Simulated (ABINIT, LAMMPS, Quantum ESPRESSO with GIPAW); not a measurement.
# NMR parameters of a model of aluminosilicate glass, Si8Al8O28, part 2 of 3

LAMMPS, ABINIT and Quantum ESPRESSO with GIPAW; PBE.

So far. Step 3 (Electric field gradients): The largest coupling is 22.9 MHz, on Al15 (Al[4]).

### Step 4. The SCF step for GIPAW

Level of this step: DFT, PBE, plane-wave PAW (pslibrary 1.0.0 recipes), scalar-relativistic, ground state (Quantum ESPRESSO with GIPAW).

The magnetic response is built on the occupied wave functions of its own program, converged tightly since errors pass straight into the currents. One k-point at (¼, ¼, ¼) stands for the zone, which converges faster than Γ at the same cost.

A patched development version of Quantum ESPRESSO. The PAW files were made with ld1.x from the pslibrary 1.0.0 recipes, with GIPAW reconstruction switched on.

Contents of scf.in:

```
&control
  calculation = 'scf'
  prefix = 'x'
  outdir = './tmp/'
  pseudo_dir = './'
/
&system
  ibrav = 0
  nat = 44
  ntyp = 3
  ecutwfc = 50
  ecutrho = 330
  nbnd = 112
  nosym = .true.
/
&electrons
  conv_thr = 1.0d-09
  mixing_beta = 0.7
  electron_maxstep = 100
/
ATOMIC_SPECIES
  Si 28.085 Si.pbe-n-kjpaw_psl.1.0.0-gipaw.UPF
  Al 26.982 Al.pbe-n-kjpaw_psl.1.0.0-gipaw.UPF
  O 15.999 O.pbe-n-kjpaw_psl.1.0.0-gipaw.UPF
CELL_PARAMETERS angstrom
  8.01067569 -0.03418426 -0.34654555
  -0.03140962 8.32125168 -0.20926838
  -0.35209795 -0.20765394 8.63238703
ATOMIC_POSITIONS crystal
  Si 0.89923662 0.79000342 0.84073476
  Si -0.00044884 0.88000443 0.50727951
  Si 0.35464208 0.40148704 0.64934974
  Si 0.74752075 0.36490494 0.71230447
  Si 0.28460977 0.12480006 0.01861310
  Si 0.63468509 0.66588940 1.02854472
  Si 0.61376494 0.31539357 0.17250627
  Si 0.33793606 0.02926495 0.66784615
  Al 0.25414812 0.75126391 0.08552421
  Al 0.90443829 0.17016805 0.97277316
  Al 0.09711044 0.46185632 0.93513441
  Al 0.19149165 0.59044014 0.34142664
  Al 0.75298582 0.98294403 0.23767977
  Al 0.49423763 0.81858764 0.41869656
  Al 0.81876741 0.62263625 0.50451375
  Al 0.57993547 0.16903051 0.48142068
  O 0.66139580 0.48137329 0.09542960
  O 0.43812659 0.69910319 0.99947608
  O 0.86941420 0.35827423 0.88027383
  O 0.55358348 0.43811395 0.71074918
  O 0.01211235 0.69216226 0.42157679
  O 0.11629551 0.24167073 0.01177841
  O 0.35409463 0.08044357 0.84881819
  O 0.37547277 0.20094212 0.57512767
  O 0.72045389 0.17904481 0.64826320
  O 0.46804378 0.90241305 0.60719016
  O 0.22835476 0.96259207 0.09039090
  O 0.15530177 0.54814791 0.13513364
  O 0.75897481 0.16971558 0.12481493
  O 0.62526923 0.32343952 0.35932881
  O 0.23436772 0.41444670 0.78774588
  O 0.30966634 0.76166679 0.30513204
  O 0.63533444 0.66829032 0.41259520
  O 0.86925940 0.46208590 0.61064600
  O 0.87962796 0.80392244 0.64153645
  O 0.57357922 0.00200456 0.34582910
  O 0.91983839 -0.00307199 0.38192221
  O 0.43245083 0.23973529 0.10677937
  O 0.90170337 0.97405034 0.90390139
  O 0.73927240 0.79962554 0.14016754
  O 0.73454013 0.67993984 0.86717797
  O 0.28578719 0.48490270 0.49248833
  O 0.14994948 -0.03367041 0.61270873
  O 0.06789227 0.68969904 0.90018747
K_POINTS crystal
  1
  0.25 0.25 0.25 1
```

On the command line:

```bash
> mpirun -np 4 pw.x -in scf.in > scf.out
```

The log of the run:

```text
[banner, memory and clock lines left out]
bravais-lattice index     =            0
     lattice parameter (alat)  =      15.1523  a.u.
     unit-cell volume          =    3873.8644 (a.u.)^3
     number of atoms/cell      =           44
     number of atomic types    =            3
     number of electrons       =       224.00
     number of Kohn-Sham states=          112
     kinetic-energy cutoff     =      50.0000  Ry
     charge density cutoff     =     330.0000  Ry
     scf convergence threshold =      1.0E-09
     mixing beta               =       0.7000
     number of iterations used =            8  plain     mixing
     Exchange-correlation= SLA-PW-PBX-PBC
                           (   1   4   3   4   0   0   0)
[...]
Si                4.00    28.08500     Si( 1.00)
     Al                3.00    26.98200     Al( 1.00)
     O                 6.00    15.99900     O ( 1.00)

     No symmetry found
[...]
number of k points=     1
[...]
Dense  grid:   392141 G-vectors     FFT dimensions: (  90,  96,  96)

     Smooth grid:   184983 G-vectors     FFT dimensions: (  72,  72,  75)

     Check: negative core charge=   -0.000003

     Initial potential from superposition of free atoms

     starting charge     223.9772, renormalised to     224.0000
     Starting wfcs are  176 randomized atomic wfcs

     Self-consistent Calculation

     iteration #  1     ecut=    50.00 Ry     beta= 0.70
     Davidson diagonalization with overlap
     ethr =  1.00E-02,  avg # of iterations =  2.0

     total energy              =   -1851.91673490 Ry
     estimated scf accuracy    <      14.10586078 Ry

     iteration #  2     ecut=    50.00 Ry     beta= 0.70
     Davidson diagonalization with overlap
     ethr =  6.30E-03,  avg # of iterations =  7.0

     total energy              =   -1860.38706921 Ry
     estimated scf accuracy    <       4.21113441 Ry

     iteration #  3     ecut=    50.00 Ry     beta= 0.70
     Davidson diagonalization with overlap
     ethr =  1.88E-03,  avg # of iterations =  4.0

     total energy              =   -1860.48626289 Ry
     estimated scf accuracy    <       1.39271250 Ry

     iteration #  4     ecut=    50.00 Ry     beta= 0.70
     Davidson diagonalization with overlap
     ethr =  6.22E-04,  avg # of iterations =  6.0

     total energy              =   -1861.06959900 Ry
     estimated scf accuracy    <       0.07469382 Ry

     iteration #  5     ecut=    50.00 Ry     beta= 0.70
     Davidson diagonalization with overlap
     ethr =  3.33E-05,  avg # of iterations = 12.0

     total energy              =   -1861.22623961 Ry
     estimated scf accuracy    <       0.08716446 Ry

     iteration #  6     ecut=    50.00 Ry     beta= 0.70
     Davidson diagonalization with overlap
     ethr =  3.33E-05,  avg # of iterations =  5.0

     total energy              =   -1861.23174604 Ry
     estimated scf accuracy    <       0.01579897 Ry

[...]
total energy              =   -1861.24456409 Ry
[...]
iteration # 34     ecut=    50.00 Ry     beta= 0.70
     Davidson diagonalization with overlap
     ethr =  3.24E-12,  avg # of iterations =  2.0

     total energy              =   -1861.24456408 Ry
     estimated scf accuracy    <          9.9E-09 Ry

     iteration # 35     ecut=    50.00 Ry     beta= 0.70
     Davidson diagonalization with overlap
     ethr =  3.24E-12,  avg # of iterations =  4.0

     total energy              =   -1861.24456408 Ry
     estimated scf accuracy    <          3.5E-09 Ry

     iteration # 36     ecut=    50.00 Ry     beta= 0.70
     Davidson diagonalization with overlap
     ethr =  1.58E-12,  avg # of iterations =  6.0

     End of self-consistent calculation
     [one-electron energies left out]

!    total energy              =   -1861.24456408 Ry
     total all-electron energy =    -12744.866537 Ry
     estimated scf accuracy    <          4.3E-10 Ry

     The total energy is the sum of the following terms:
     one-electron contribution =    -530.41353417 Ry
     hartree contribution      =     393.82128233 Ry
     xc contribution           =    -283.94192467 Ry
     ewald contribution        =    -610.66528974 Ry
     one-center paw contrib.   =    -830.04509784 Ry

     convergence has been achieved in  36 iterations
[...]
```

Run time: 3.7 min. Hardware: 4 MPI ranks of Arm Neoverse V2, shared host; peak memory 1.7 GiB.

### Step 5. Magnetic response

A weak, long-wave magnetic field induces currents, and the field that they make at each nucleus is its shielding.

Contents of nmr.in:

```
&inputgipaw
  job = 'nmr'
  prefix = 'x'
  tmp_dir = './tmp/'
  restart_mode = 'from_scratch'
  verbosity = 'low'
  q_gipaw = 0.01
  spline_ps = .true.
  conv_threshold = 1.0d-12
  use_nmr_macroscopic_shape = .false.
  pawproj(1) = .true.
  pawproj(2) = .true.
  pawproj(3) = .true.
/
```

On the command line:

```bash
> mpirun -np 4 gipaw.x -in nmr.in > nmr.out
```

The log of the run:

```text
[banner, memory and clock lines left out]
[a note of our patched build left out]

     Parallelizing q-star over 1 images

     IMPORTANT: XC functional enforced from input :
     Exchange-correlation= PBE
                           (   1   4   3   4   0   0   0)
     Any further DFT definition will be discarded
     Please, verify this is what you really want

     Check: negative core charge=   -0.000003
[...]
alpha_pv=     40.0968 eV

     spline_ps is .false., expect some extrapolation errors

     q-space interpolation up to    60.00 Rydberg

     GIPAW job: nmr
     NMR macroscopic correction: no
[...]
Computing the magnetic susceptibility     isolve=0    ethr=  0.1000E-11
     Starting from scratch
     k-point #    1 of     1      pool #  1    cpu time:       3.3

     End of magnetic susceptibility calculation

     f-sum rule (1st term):
          -210.8302          0.0814          0.1342
             0.0831       -210.8560          0.1569
             0.1348          0.1608       -210.8169

     f-sum rule (2nd term):
            -4.7603          0.0229         -0.0043
             0.0239         -4.7405         -0.0052
            -0.0052         -0.0037         -4.7692

     f-sum rule (should be  -215.6333):
          -215.5905          0.1043          0.1298
             0.1070       -215.5965          0.1517
             0.1296          0.1571       -215.5861

[... susceptibilities left out ...]
     Contributions to the NMR chemical shifts: -------------------------------

     Macroscopic shape contribution in ppm:                    0.00
             0.0000          0.0000          0.0000
             0.0000          0.0000          0.0000
             0.0000          0.0000          0.0000

     Core contribution in ppm:

     Atom  1  Si  pos: (  0.858375  0.794251  0.845647)  core sigma:         837.79
     Atom  2  Si  pos: ( -0.026171  0.900125  0.523186)  core sigma:         837.79
     Atom  3  Si  pos: (  0.324220  0.398331  0.673280)  core sigma:         837.79
     Atom  4  Si  pos: (  0.714107  0.357061  0.725031)  core sigma:         837.79
     Atom  5  Si  pos: (  0.283035  0.127821  0.004481)  core sigma:         837.79
     Atom  6  Si  pos: (  0.586312  0.661711  1.062515)  core sigma:         837.79
     Atom  7  Si  pos: (  0.604375  0.320228  0.150961)  core sigma:         837.79
     Atom  8  Si  pos: (  0.308176  0.011634  0.703630)  core sigma:         837.79
     Atom  9  Al  pos: (  0.247210  0.776356  0.061483)  core sigma:         766.76
     Atom 10  Al  pos: (  0.860202  0.147550  1.003751)  core sigma:         766.76
     Atom 11  Al  pos: (  0.054146  0.454678  0.990509)  core sigma:         766.76
     Atom 12  Al  pos: (  0.174005  0.603094  0.343892)  core sigma:         766.76
     Atom 13  Al  pos: (  0.737988  1.010724  0.197687)  core sigma:         766.76
     Atom 14  Al  pos: (  0.472179  0.836572  0.408041)  core sigma:         766.76
     Atom 15  Al  pos: (  0.793402  0.629609  0.491519)  core sigma:         766.76
     Atom 16  Al  pos: (  0.557586  0.160478  0.488818)  core sigma:         766.76
     Atom 17  O   pos: (  0.654696  0.494273  0.061590)  core sigma:         271.07
     Atom 18  O   pos: (  0.391086  0.697770  1.038848)  core sigma:         271.07
     Atom 19  O   pos: (  0.828536  0.345310  0.900771)  core sigma:         271.07
     Atom 20  O   pos: (  0.520134  0.433903  0.729828)  core sigma:         271.07
     Atom 21  O   pos: ( -0.009123  0.707350  0.435279)  core sigma:         271.07
[...]
Atom 44  O   pos: (  0.025597  0.692161  0.948201)  core sigma:         271.07

     Bare contribution in ppm:

     Atom  1  Si  pos: (  0.858375  0.794251  0.845647)  bare sigma:         -26.58
[...]
Atom  2  Si  pos: ( -0.026171  0.900125  0.523186)  bare sigma:         -26.49
[...]
Atom  3  Si  pos: (  0.324220  0.398331  0.673280)  bare sigma:         -25.72
[...]
Atom 20  O   pos: (  0.520134  0.433903  0.729828)  Total sigma:         171.62
[...]
O      20    anisotropy:     45.46    eta:    0.7867
[...]
Atom 21  O   pos: ( -0.009123  0.707350  0.435279)  Total sigma:         185.25
[...]
O      21    anisotropy:     66.37    eta:    0.4332
[...]
Atom 22  O   pos: (  0.114722  0.250003  0.001347)  Total sigma:         189.86
[...]
O      22    anisotropy:     68.83    eta:    0.4084
[...]
Atom 23  O   pos: (  0.316172  0.059991  0.896429)  Total sigma:         208.11
[...]
O      23    anisotropy:     83.87    eta:    0.1341
[...]
Atom 24  O   pos: (  0.349076  0.192041  0.597707)  Total sigma:         175.88
[...]
O      24    anisotropy:     59.18    eta:    0.3273
[...]
Atom 25  O   pos: (  0.690606  0.165951  0.662105)  Total sigma:         187.47
[...]
O      25    anisotropy:    -34.44    eta:    0.4311
[...]
Atom 26  O   pos: (  0.437404  0.918795  0.609916)  Total sigma:         199.67
[...]
O      26    anisotropy:     51.67    eta:    0.9635
[...]
Atom 27  O   pos: (  0.220399  0.995654  0.062322)  Total sigma:         201.91
[...]
O      27    anisotropy:     76.88    eta:    0.3768
[...]
Atom 28  O   pos: (  0.147074  0.564701  0.124466)  Total sigma:         194.66
[...]
O      28    anisotropy:    -82.02    eta:    0.4909
[...]
Atom 29  O   pos: (  0.752113  0.169661  0.097143)  Total sigma:         202.84
[...]
O      29    anisotropy:     53.44    eta:    0.8891
[...]
Atom 30  O   pos: (  0.607633  0.323691  0.351386)  Total sigma:         189.41
[...]
O      30    anisotropy:     45.73    eta:    0.9498
[...]
Atom 31  O   pos: (  0.197932  0.408709  0.827136)  Total sigma:         212.83
[...]
O      31    anisotropy:     81.93    eta:    0.3444
[...]
Atom 32  O   pos: (  0.292992  0.781228  0.295241)  Total sigma:         209.92
[...]
O      32    anisotropy:    -25.50    eta:    0.7950
[...]
Atom 33  O   pos: (  0.613999  0.680151  0.399297)  Total sigma:         213.50
[...]
O      33    anisotropy:     43.88    eta:    0.8133
[...]
Atom 34  O   pos: (  0.839814  0.460028  0.607789)  Total sigma:         206.52
[...]
O      34    anisotropy:     54.56    eta:    0.3658
[...]
Atom 35  O   pos: (  0.847478  0.813938  0.631675)  Total sigma:         172.59
[...]
O      35    anisotropy:     67.83    eta:    0.2325
[...]
Atom 36  O   pos: (  0.557844 -0.009321  0.347475)  Total sigma:         209.49
[...]
O      36    anisotropy:    -40.06    eta:    0.2697
[...]
Atom 37  O   pos: (  0.902212 -0.017001  0.371500)  Total sigma:         201.79
[...]
O      37    anisotropy:     70.16    eta:    0.5407
[...]
Atom 38  O   pos: (  0.426415  0.244186  0.090011)  Total sigma:         206.70
[...]
O      38    anisotropy:     79.49    eta:    0.1036
[...]
Atom 39  O   pos: (  0.857345  0.983607  0.908741)  Total sigma:         213.74
[...]
O      39    anisotropy:     59.16    eta:    0.3765
[...]
Atom 40  O   pos: (  0.729287  0.823062  0.098083)  Total sigma:         196.96
[...]
O      40    anisotropy:     58.85    eta:    0.7668
[...]
Atom 41  O   pos: (  0.693104  0.680045  0.884106)  Total sigma:         177.36
[...]
O      41    anisotropy:     42.72    eta:    0.8157
[...]
Atom 42  O   pos: (  0.261992  0.489255  0.505203)  Total sigma:         219.70
[...]
O      42    anisotropy:     95.12    eta:    0.2803
[...]
Atom 43  O   pos: (  0.123035 -0.051450  0.654036)  Total sigma:         208.91
[...]
O      43    anisotropy:     87.31    eta:    0.0573
[...]
Atom 44  O   pos: (  0.025597  0.692161  0.948201)  Total sigma:         177.07
[...]
O      44    anisotropy:     69.67    eta:    0.1555
[...]
```

It took 22 min on 4 MPI ranks; peak memory 2.6 GiB.

This build of gipaw.x prints that it isn't audited and that its numbers are no references by themselves.

The f-sum rule, a check on cutoff and mesh, is missed by at most 0.047 electrons on its diagonal, or 0.001 an atom. Its off-diagonal terms don't vanish on a single k-point.

[end of part 2 of 3]

[Banner, clock, file and message-heading lines were taken out of the pw.x and gipaw.x logs.]

[Logs are printed without paths, hosts, clocks, repeated set-up lines and the standing remarks that a program may print on its own settings, such as how far it seeks lower states.]

[Hosts, paths, dates, database ids (printed as entryN), source tags and the programs' standing remarks are cut or masked in the printed files.]

[Where a shifted k mesh is named, it is that of the shielding runs; field gradients and relaxations by the unnamed code can have run on the unshifted mesh.]

[This study's Quantum ESPRESSO runs used a patched development version (8.0dev).]
